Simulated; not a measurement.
Computed results, one entry a study.

### The puckered SnS bilayer (AB) between two gates

The cell holds 8 atoms: 4 Sn and 4 S. Its edges and angles: a = 4.178 Å, b = 4.042 Å, c = 46.838 Å, α = 90.0°, β = 90.0°, γ = 90.0°. Regions: layer 1: puckered SnS, 4 atoms (2 Sn and 2 S); layer 2: puckered SnS, 4 atoms (2 Sn and 2 S). Vacuum lies along c.

```xyz
8
Lattice="4.1784 0.0000 0.0000 0.0000 4.0418 0.0000 0.0000 0.0000 46.8380" Properties=species:S:1:pos:R:3
Sn    0.1223    0.0000   19.1500
S     1.9512    2.0209   19.4680
S     4.0438    0.0000   21.7308
Sn    2.2394    2.0209   22.0528
Sn    0.1503    2.0209   24.7852
S     1.9546    0.0000   25.1072
S     4.0404    2.0209   27.3701
Sn    2.2115    0.0000   27.6880
```

| Quantity | Value |
| --- | --- |
| method | plane-wave DFT, PBE-D3(BJ), built-in PAW (and 1 further level or step) |
| program | unnamed code |
| settings of one run | cutoff 420 eV, 18×18×1 k-mesh, Fermi-Dirac occupations, smearing width 0.02585 eV, 2 layers, stack puckered SnS bilayer (AB), gates two, opposite, displacement field 0, PAW set soft 2, distance from the layer to a gate 5 Å |
| cost | 9 runs, 27 min in all on 4 threads of Intel Xeon Platinum 8488C (Sapphire Rapids), shared host (the runs of this entry) |
| notes | Spin-orbit coupling is left out, which matters for the bands of elements this heavy. |
| gap with uncharged gates | 1.18 eV |
| electrostatic distance between the gates | 7.95 Å |
| geometric distance between the gates | 18.5 Å |
| gap at 3.62 V/nm | 1.15 eV |

The gap goes from 1.18 to 1.15 eV at 3.6 V/nm. The layers screen the field: the voltage is that of a vacuum gap 10.6 Å narrower than the real distance.

[Logs are printed without paths, hosts, clocks, repeated set-up lines and the standing remarks that a program may print on its own settings, such as how far it seeks lower states.]

[Hosts, paths, dates, database ids (printed as entryN), source tags and the programs' standing remarks are cut or masked in the printed files.]

[Maps of the electrostatic potential energy from the program leave out the sawtooth potential of an applied field or a dipole correction, so their vacuum need not be flat; planar profiles and work functions include it.]
